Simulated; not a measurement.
# Cd(0001) / 2 layers Ag(111) / Cd(0001): conductance against the thread count

A convergence study of Cd(0001) / 2 layers Ag(111) / Cd(0001) over the thread count.

Calculated with an electronic-structure code; plane-wave DFT, PBE, PAW files; ballistic transport by layer matching (Landauer), zero bias.

### Step 1. Set-up

The cell holds 10 atoms: 8 Cd and 2 Ag. Its edges and angles: a = 2.979 Å, b = 2.979 Å, c = 26.965 Å, α = 86.8°, β = 93.2°, γ = 120.0°. It derives from Cd and Ag. Regions: lead, 8 atoms (8 Cd); films, 2 atoms (2 Ag). The structure is stacked along c, and the current runs across the ab planes.

### Step 2. Rung 1

This rung of a ladder sets the thread count to 1. Energies from -0.27 to 0.27 eV in steps of 0.036 eV cover the slope of the Fermi function at 300 K, so the program can form a conductance.

Contents of input.yaml:

```yaml
crystal:
  lattice:
    - [2.97887, 0.0, 0.0]
    - [-1.489435, 2.5797770946, 0.0]
    - [-1.489435, 0.8599256982, 26.9097020553]
  atoms:
    - { symbol: Cd, position: [0.3507299399, 0.6492700601, 0.0521898198] }
    - { symbol: Cd, position: [0.7188564864, 0.2811435136, 0.1565694593] }
    - { symbol: Cd, position: [0.4203163663, 0.5796836337, 0.2609490988] }
    - { symbol: Cd, position: [0.7884429128, 0.2115570872, 0.3653287383] }
    - { symbol: Ag, position: [0.1529197597, 0.8470802403, 0.458759279] }
    - { symbol: Ag, position: [0.513746907, 0.486253093, 0.541240721] }
    - { symbol: Cd, position: [0.2115570872, 0.7884429128, 0.6346712617] }
    - { symbol: Cd, position: [0.5796836337, 0.4203163663, 0.7390509012] }
    - { symbol: Cd, position: [0.2811435136, 0.7188564864, 0.8434305407] }
    - { symbol: Cd, position: [0.6492700601, 0.3507299399, 0.9478101802] }
kpoints:
  mp_grid: { grid: [12, 12, 1] }
hamiltonian:
  xc: pbe
scf:
  occupations: { method: fermi_dirac, width: 0.1 }
output:
  transmission:
    leads: [[0, 2]]
    kmesh: [18, 18]
    e_range: [-0.27, 0.27]
    de: 0.036
```

Command:

```bash
$ dft run input.yaml --threads 1 --pin off --max-ram 12288MiB --backend cpu --events-out ev --progress --plain --runs-dir out
```

Numbers of over 12 decimals in the logs are rounded to 6 here.

The program printed:

```text
Warning: crystal.symmetry: narrowed to the stabiliser of the k-point mesh — unitary ops 6 → 2; excluded 4 operations that carry a point of the 12×12×1 mesh (shift [0, 0, 0]) off the mesh (the run samples exactly the mesh kpoints.mp_grid names, as under crystal.symmetry.detect: false, and its converged state has the mesh's symmetry, not the crystal's; ε∞, the Born charges and the force constants of a linear response (`dielectric:` by the response, `phonons.method: dfpt`) are averaged over those of the crystal's operations that the state keeps within a tolerance, where `mesh_tensors`, `unaveraged_element` or `gamma_mean_max_change_ev_ang2` stands beside them; [rest of the remark cut]
Engine: dft, x86_64-unknown-linux-gnu
Pseudopotentials: kind: paw
Pseudopotential: Cd, paw, valence charge 20, recommended cutoff 420 eV (normal), Cd.paw
Pseudopotential: Ag, paw, valence charge 19, recommended cutoff 420 eV (normal), Ag.paw
Functional definition: PBE
  parameter kappa = 0.804
  parameter beta = 0.066725
  exchange = pbe_x(kappa = kappa, mu = beta*pi^2/3)
  correlation = pbe_c(beta = beta)
Crystal: 10 atoms, lattice volume = 206.796 Å³
Basis set: ecut = 420 eV, 3947 PW (Γ)
Bands: 119, of which v1, the nominal top of the filled ones, is band 99 counted from 1 (98 counted from 0)
Symmetry: 2 space group operations
k-points: 43 of 144 (time reversal used)
Non-local potential: Cd, projectors of the file, l = 0: 3, l = 1: 2, l = 2: 2, l = 3: 1
Non-local potential: Ag, projectors of the file, l = 0: 3, l = 1: 2, l = 2: 2, l = 3: 1
PAW form: soft (Blöchl's): semilocal exchange-correlation on the pseudo side does not see the compensation charge
PAW one-centre angular grid: Cd, 590 points (default); XC on 64 Gauss nodes
PAW one-centre angular grid: Ag, 590 points (default); XC on 64 Gauss nodes
Initial density: superposition of atomic densities (neutral atoms: chi_scale 0, normalization atom), corrected by the library's trained network
Initial wavefunctions: pseudopotential atomic-orbital guess
Functional: x = pbe(κ = 0.804, μ = 0.219515), c = pbe(β = 0.066725)
SCF iter   1: F=—  HF=-81216.745375 eV  |F-HF|=—  |Δ(HF+E_count)|=         —  Δρ=1.76e-3  dr2=5.14e-1  ethr=1.77e-3  ⟨swp⟩=5.2  Hψ=16351  notcnv=0  defer=207
preconditioner: auto → Kerker (q_TF=auto, 2.709 Å⁻¹)  [metal: Δε(μ)=0.026 eV  Ē_g=12.813 eV  σ=0.100 eV  W_gap=0.06  n_scr=82 (ndim 8)  ℏωp=28.0 eV  f_vac=0.000  D(μ)=2.22/eV (n_scr^D=10)]
SCF iter   2: F=—  HF=-81216.743752 eV  |F-HF|=—  |Δ(HF+E_count)|=   1.62e-3  Δρ=1.23e-3  dr2=3.39e-1  ethr=2.60e-4  ⟨swp⟩=1.0  Hψ=5895  notcnv=0  defer=240
SCF iter   3: F=—  HF=-81216.736815 eV  |F-HF|=—  |Δ(HF+E_count)|=   6.94e-3  Δρ=6.11e-4  dr2=4.99e-2  ethr=1.71e-4  ⟨swp⟩=1.0  Hψ=4756  notcnv=0  defer=240
SCF iter   4: F=—  HF=-81216.735642 eV  |F-HF|=—  |Δ(HF+E_count)|=   1.17e-3  Δρ=2.94e-4  dr2=7.45e-4  ethr=2.52e-5  ⟨swp⟩=1.0  Hψ=4756  notcnv=0  defer=240
SCF iter   5: F=—  HF=-81216.735684 eV  |F-HF|=—  |Δ(HF+E_count)|=   4.24e-5  Δρ=6.97e-5  dr2=1.27e-4  ethr=3.76e-7  ⟨swp⟩=1.0  Hψ=4756  notcnv=0  defer=240
SCF iter   6: F=—  HF=-81216.735636 eV  |F-HF|=—  |Δ(HF+E_count)|=   4.88e-5  Δρ=3.27e-5  dr2=1.44e-5  ethr=6.39e-8  ⟨swp⟩=1.0  Hψ=4756  notcnv=0  defer=240
SCF iter   7: F=—  HF=-81216.735783 eV  |F-HF|=—  |Δ(HF+E_count)|=   1.47e-4  Δρ=1.41e-5  dr2=2.56e-6  ethr=7.28e-9  ⟨swp⟩=1.6  Hψ=5364  notcnv=0  defer=251
SCF iter   8: F=—  HF=-81216.735783 eV  |F-HF|=—  |Δ(HF+E_count)|=   1.56e-7  Δρ=4.91e-6  dr2=8.38e-7  ethr=1.29e-9  ⟨swp⟩=1.7  Hψ=5478  notcnv=0  defer=251
SCF iter   9: F=—  HF=-81216.735783 eV  |F-HF|=—  |Δ(HF+E_count)|=   5.40e-8  Δρ=2.11e-6  dr2=1.05e-7  ethr=4.23e-10  ⟨swp⟩=1.1  Hψ=4761  notcnv=0  defer=251
SCF iter  10: F=-81216.735783 eV  HF=-81216.735783 eV  |F-HF|=8.19e-9  |Δ(HF+E_count)|=   6.40e-9  Δρ=1.26e-6  dr2=9.13e-9  ethr=5.05e-11  ⟨swp⟩=8.4  Hψ=16746  notcnv=0
SCF 1 converged in 10 iterations: F = -81216.735783 eV  dr2 = 9.13e-9
  greatest PAW one-centre occupation: 1.000 electrons in one spin orbital (limit 2), on the Ag atom at site 5 (counted from 0), in its partial waves of l = 0
transmission: 313 of 3094 steps passed
transmission: 619 of 3094 steps passed
[...]
transmission: 3094 of 3094 steps passed
SCF converged after 10 iterations
Free energy (F): -81216.735783 eV
Harris-Foulkes:  -81216.735783 eV  (|F-HF|=8.19e-9)
Internal energy: -81216.654757 eV  (E = F + TS)
E sigma→0 (E₀):  -81216.695270 eV
Entropy (-TS):   -0.081026 eV (-8.103 meV/atom)
Fermi energy:    15.238028 eV
--- Per-component energies (eV) ---
  E_band       = -3639.680693
  E_kinetic    = 5094.492076
  E_local      = -29263.372903  (includes V_loc(G=0)·N_el)
  E_nonlocal   = 415.789328
  E_hartree    = 13744.938569
  E_xc         = -1788.726169
  E_vxc        = -2249.931416  (∫ρ·V_xc dr)
  E_paw        = -40458.920702  (= ΣΔE_a)
  E_vpaw       = -5126.536768  (= ΣTr[D̂ρ^β])
  E_aug_tail   = 0.000731  (compensation charges beyond the density's cutoff)
  E_ewald      = -28960.855688
  E_smearing   = -0.081026  (= −TS)
  E_closure    = 0.000000  (closes the sum)
  Σ components = -81216.735783   (vs F -81216.735783, Δ=0.00e0)
--- Band table (eV; the first three rows and the last of 43) ---
  k-point 0: bands = [... 95 lower, 11.2647, 11.2647, 11.8121, 11.8132, 12.6530, 13.1593, 15.2537, 16.0002, ... 16 higher]
  k-point 1: bands = [... 95 lower, 11.2538, 11.2991, 11.7498, 11.8224, 13.0164, 13.3344, 15.4735, 16.1584, ... 16 higher]
  k-point 2: bands = [... 95 lower, 11.2768, 11.6479, 11.8413, 12.0041, 13.7006, 13.9215, 16.0863, 16.6419, ... 16 higher]
  k-point 42: bands = [... 95 lower, 13.5123, 13.7085, 13.8088, 14.6485, 15.0947, 15.4890, 15.5557, 15.9354, ... 16 higher]
--- Transmission ---
  basis      : 61 plane waves across, 34 finite elements along
  points     : 91, standing for a mesh of 18 x 18
  filling    : by the input's occupations and mesh, since the crystals that have channels conduct as metals do. If one of these is a semiconductor, that mesh has misplaced its level
  energies   : 16 from -0.270000 to 0.270000 eV about the Fermi level, 0.036000 eV apart; the leads are filled to 0.000000 eV, and channels, transmission and decay are at 0.018000 eV
  crystal 0  : Cd2, at the sites [0, 2], period 5.6177 Å, over 22.47 Å; its Hamiltonian steps by up to 49.2 meV: too much for a lead, lay more layers or, if its atoms are ordered, name the step of that order
    offset         : up to 0.0000 Å between an atom of the period and one for which it stands
    filled         : 68.1 meV over the level at which it is neutral
    channels       : 5.709877e-1 a spin
    conductance    : 5.9270e14 S/m² at 300 K; may be off by some 0.0 % by where its bands' edges are placed, 16.1 % from the k-mesh, 0.9 % from the distance to neutral
    slowest decay  : 0.0274 /Å at (-0.4444, 0.3333)
  junction   : crystal 0 to crystal 0, 0.00 to 21.29 Å
    transmission   : 3.653659e-1 a spin
    conductance    : 3.7703e14 S/m² at 300 K (3.8707e14 on every other point, 3.7722e14 on every other energy)
    error estimate : 0.1 % from the energy spacing and 0.0 % from band edges of the leads and from resonances (wavevectors taken as independent; lower de), 15.4 % from the k-mesh, 13.2 % from the steps of its leads' Hamiltonians or their offsets (lay more layers), 3.6 % from the distance to neutral
    resistance     : 9.6540e-4 Ω µm² beyond half of each lead's own
```

Elapsed: 3.1 min, on 1 thread of Intel Xeon Platinum 8259CL at 2.50GHz (Skylake/Cascade Lake), shared host; peak memory 0.97 GiB.

Numbers from this step:

| Quantity | Value |
| --- | --- |
| free energy | -81216.7358 eV |
| energy at zero smearing | -81216.6953 eV |
| Fermi energy | 15.24 eV |
| cell area | 7.685 Å² |
| step of the lead's potential | 49.2 meV |
| ballistic conductance of the lead | 5.93e14 S/m² |
| estimated errors of the lead's conductance | 0, 16.1, 0.9 % (band edges, k-mesh, distance from neutral) |
| lead conductance per cell | 0.5879 G₀ |
| conductance of the junction | 3.77e14 S/m² |
| junction conductance per cell | 0.3740 G₀ |
| estimated errors of the junction's conductance | 0.1, 0, 15.4, 13.2, 3.6 % (energy step, band edges, k-mesh, leads' steps, distance from neutral) |
| area resistance that the stack adds (contact term taken off, spin by spin) | 0.9654 fΩ m² |

Per spin. Transmission, zone mean against energy, zero at the Fermi level:

```tsv
energy (eV)	transmission, zone mean
-0.270	0.432
-0.234	0.437
-0.198	0.434
-0.162	0.428
-0.126	0.404
-0.090	0.376
-0.054	0.386
-0.018	0.358
0.018	0.365
0.054	0.371
0.090	0.385
0.126	0.398
0.162	0.407
0.198	0.412
0.234	0.417
0.270	0.428
```

Per spin. Open channels, zone mean, lead against energy, zero at the Fermi level:

```tsv
energy (eV)	open channels, zone mean, lead
-0.270	0.633
-0.234	0.633
-0.198	0.633
-0.162	0.614
-0.126	0.577
-0.090	0.528
-0.054	0.599
-0.018	0.571
0.018	0.571
0.054	0.571
0.090	0.682
0.126	0.719
0.162	0.719
0.198	0.719
0.234	0.738
0.270	0.756
```

Transmission over k1 and k2. At -0.0180 eV from the Fermi level (the log's summary may quote the solved energy on the other side of it).

Values, 12 rows by 16 columns, each cell a mean:
```
0.000 0.000 0.000 0.000 0.000 0.000 0.000 0.000 0.000 0.000 0.000 0.062 0.150 0.150 0.032 0.000
0.425 0.000 0.000 0.088 0.353 0.507 0.488 0.228 0.000 0.000 0.159 0.328 0.073 0.011 0.011 0.126
0.626 0.000 0.145 0.644 0.945 0.981 0.977 0.968 0.868 0.458 0.159 0.209 0.424 0.184 0.028 0.199
0.634 0.000 0.254 0.861 0.978 0.917 0.846 0.840 0.908 0.950 0.775 0.290 0.130 0.443 0.122 0.062
0.000 0.000 0.192 0.758 0.964 0.836 0.675 0.596 0.629 0.762 0.919 0.902 0.411 0.033 0.000 0.000
0.059 0.000 0.033 0.456 0.948 0.881 0.685 0.547 0.515 0.593 0.762 0.933 0.816 0.226 0.000 0.000
0.000 0.000 0.000 0.088 0.580 0.943 0.864 0.689 0.575 0.578 0.680 0.857 0.967 0.617 0.097 0.000
0.425 0.000 0.159 0.265 0.133 0.648 0.948 0.909 0.781 0.729 0.769 0.884 0.976 0.838 0.169 0.000
0.650 0.169 0.053 0.324 0.373 0.078 0.372 0.715 0.955 0.962 0.962 0.979 0.959 0.697 0.128 0.000
0.658 0.172 0.015 0.043 0.248 0.443 0.106 0.088 0.315 0.585 0.824 0.830 0.627 0.228 0.022 0.000
0.000 0.000 0.028 0.086 0.078 0.023 0.000 0.000 0.000 0.000 0.000 0.000 0.000 0.000 0.000 0.000
0.059 0.000 0.183 0.547 0.542 0.498 0.106 0.000 0.059 0.000 0.159 0.474 0.470 0.475 0.106 0.000
```
Columns: k1 (b1) from -0.5 to 0.444; rows upwards: k2 (b2) from -0.5 to 0.444.

The lead's potential steps by 49 meV from period to period, which the log calls too much for a lead. The program estimates the junction's conductance to 15 % from the k-mesh, 3.6 % from the leads' distance from neutral and 13 % from their steps.

By hand: 1/G − 1/G_lead = 1/0.3770 − 1/0.5927 = 0.965 fΩ m² with G in 10¹⁵ S/m².

### Step 3. Rung 2

This rung of a ladder sets the thread count to 2.

input.yaml is that of step 2.

Command:

```bash
$ dft run input.yaml --threads 2 --pin off --max-ram 12288MiB --backend cpu --events-out ev --progress --plain --runs-dir out
```

The program printed:

```text
[...]
Crystal: 10 atoms, lattice volume = 206.796 Å³
Basis set: ecut = 420 eV, 3947 PW (Γ)
Bands: 119, of which v1, the nominal top of the filled ones, is band 99 counted from 1 (98 counted from 0)
[... 1 set-up line as in the run before ...]
k-points: 43 of 144 (time reversal used)
[...]
--- Transmission ---
  basis      : 61 plane waves across, 34 finite elements along
  points     : 91, standing for a mesh of 18 x 18
[...]
filled         : 68.1 meV over the level at which it is neutral
    channels       : 5.709877e-1 a spin
[...]
slowest decay  : 0.0274 /Å at (-0.4444, 0.3333)
  junction   : crystal 0 to crystal 0, 0.00 to 21.29 Å
    transmission   : 3.653659e-1 a spin
[...]
resistance     : 9.6540e-4 Ω µm² beyond half of each lead's own
[key lines of the parts left out:]
SCF converged after 10 iterations
Free energy (F): -81216.735783 eV
Fermi energy:    15.238028 eV
```

Elapsed: 100 s, on 2 threads; peak memory 1.1 GiB; 3.3 min of CPU time.

The conductance of the junction is 3.8e14 S/m², 0 % under the 3.8e14 S/m² of the last finished run, within the error estimates, leads' steps apart, of 15 and 15 %.

### Step 4. Rung 3

This rung of a ladder sets the thread count to 4.

input.yaml is that of step 3.

Command:

```bash
$ dft run input.yaml --threads 4 --pin off --max-ram 12288MiB --backend cpu --events-out ev --progress --plain --runs-dir out
```

The program printed:

```text
[...]
Crystal: 10 atoms, lattice volume = 206.796 Å³
Basis set: ecut = 420 eV, 3947 PW (Γ)
Bands: 119, of which v1, the nominal top of the filled ones, is band 99 counted from 1 (98 counted from 0)
[... 1 set-up line as in the run before ...]
k-points: 43 of 144 (time reversal used)
[...]
--- Transmission ---
  basis      : 61 plane waves across, 34 finite elements along
  points     : 91, standing for a mesh of 18 x 18
[...]
filled         : 68.1 meV over the level at which it is neutral
    channels       : 5.709877e-1 a spin
[...]
slowest decay  : 0.0274 /Å at (-0.4444, 0.3333)
  junction   : crystal 0 to crystal 0, 0.00 to 21.29 Å
    transmission   : 3.653659e-1 a spin
[...]
resistance     : 9.6540e-4 Ω µm² beyond half of each lead's own
[key lines of the parts left out:]
SCF converged after 10 iterations
Free energy (F): -81216.735783 eV
Fermi energy:    15.238028 eV
```

It took 56 s on 4 threads; peak memory 1.2 GiB; 3.5 min of CPU time.

The conductance of the junction is 3.8e14 S/m², 0 % under the 3.8e14 S/m² of the last finished run, within the error estimates, leads' steps apart, of 15 and 15 %.

### Step 5. Rung 4

This rung of a ladder sets the thread count to 8.

input.yaml is that of step 4.

Command:

```bash
$ dft run input.yaml --threads 8 --pin off --max-ram 12288MiB --backend cpu --events-out ev --progress --plain --runs-dir out
```

The program printed:

```text
[...]
Crystal: 10 atoms, lattice volume = 206.796 Å³
Basis set: ecut = 420 eV, 3947 PW (Γ)
Bands: 119, of which v1, the nominal top of the filled ones, is band 99 counted from 1 (98 counted from 0)
[... 1 set-up line as in the run before ...]
k-points: 43 of 144 (time reversal used)
[...]
--- Transmission ---
  basis      : 61 plane waves across, 34 finite elements along
  points     : 91, standing for a mesh of 18 x 18
[...]
filled         : 68.1 meV over the level at which it is neutral
    channels       : 5.709877e-1 a spin
[...]
slowest decay  : 0.0274 /Å at (-0.4444, 0.3333)
  junction   : crystal 0 to crystal 0, 0.00 to 21.29 Å
    transmission   : 3.653660e-1 a spin
[...]
resistance     : 9.6540e-4 Ω µm² beyond half of each lead's own
[key lines of the parts left out:]
SCF converged after 10 iterations
Free energy (F): -81216.735783 eV
Fermi energy:    15.238028 eV
```

The job ended after 32 s (8 threads; peak memory 1.7 GiB).

The conductance of the junction is 3.8e14 S/m², 0 % under the 3.8e14 S/m² of the last finished run, within the error estimates, leads' steps apart, of 15 and 15 %.

### Step 6. All levels side by side

Times are wall times on the hardware named with each run. The runs compared:

```tsv
no.	rung	conductance of the junction (S/m²)	area resistance that the stack adds (contact term taken off, spin by spin) (fΩ m²)	time	memory (GiB)
1	1	3.77e14	0.9654	3.1 min	0.97
2	2	3.77e14	0.9654	100 s	1.1
3	4	3.77e14	0.9654	56 s	1.2
4	8	3.77e14	0.9654	32 s	1.7
```

The runs together. Transmission, zone mean, 1 = 2 = 4 = 8 against energy, zero at the Fermi level:

```tsv
energy (eV)	transmission, zone mean, 1 = 2 = 4 = 8
-0.270	0.432
-0.234	0.437
-0.198	0.434
-0.162	0.428
-0.126	0.404
-0.090	0.376
-0.054	0.386
-0.018	0.358
0.018	0.365
0.054	0.371
0.090	0.385
0.126	0.398
0.162	0.407
0.198	0.412
0.234	0.417
0.270	0.428
```

### Step 7. Outcome

| Quantity | Value |
| --- | --- |
| conductance, thread count 1 | 0.3770×10¹⁵ S/m² |
| conductance, thread count 2 | 0.3770×10¹⁵ S/m² |
| conductance, thread count 4 | 0.3770×10¹⁵ S/m² |
| conductance, thread count 8 | 0.3770×10¹⁵ S/m² |

What this shows: Over the ladder the conductance spans 0 %. From 1 to 8 threads the wall time goes from 3.1 min to 32 s, a factor of 5.9; the host was shared, so this is rough. The conductance moves by 0 % at most.

[Logs are printed without paths, hosts, clocks, repeated set-up lines and the standing remarks that a program may print on its own settings, such as how far it seeks lower states.]

[Hosts, paths, dates, database ids (printed as entryN), source tags and the programs' standing remarks are cut or masked in the printed files.]
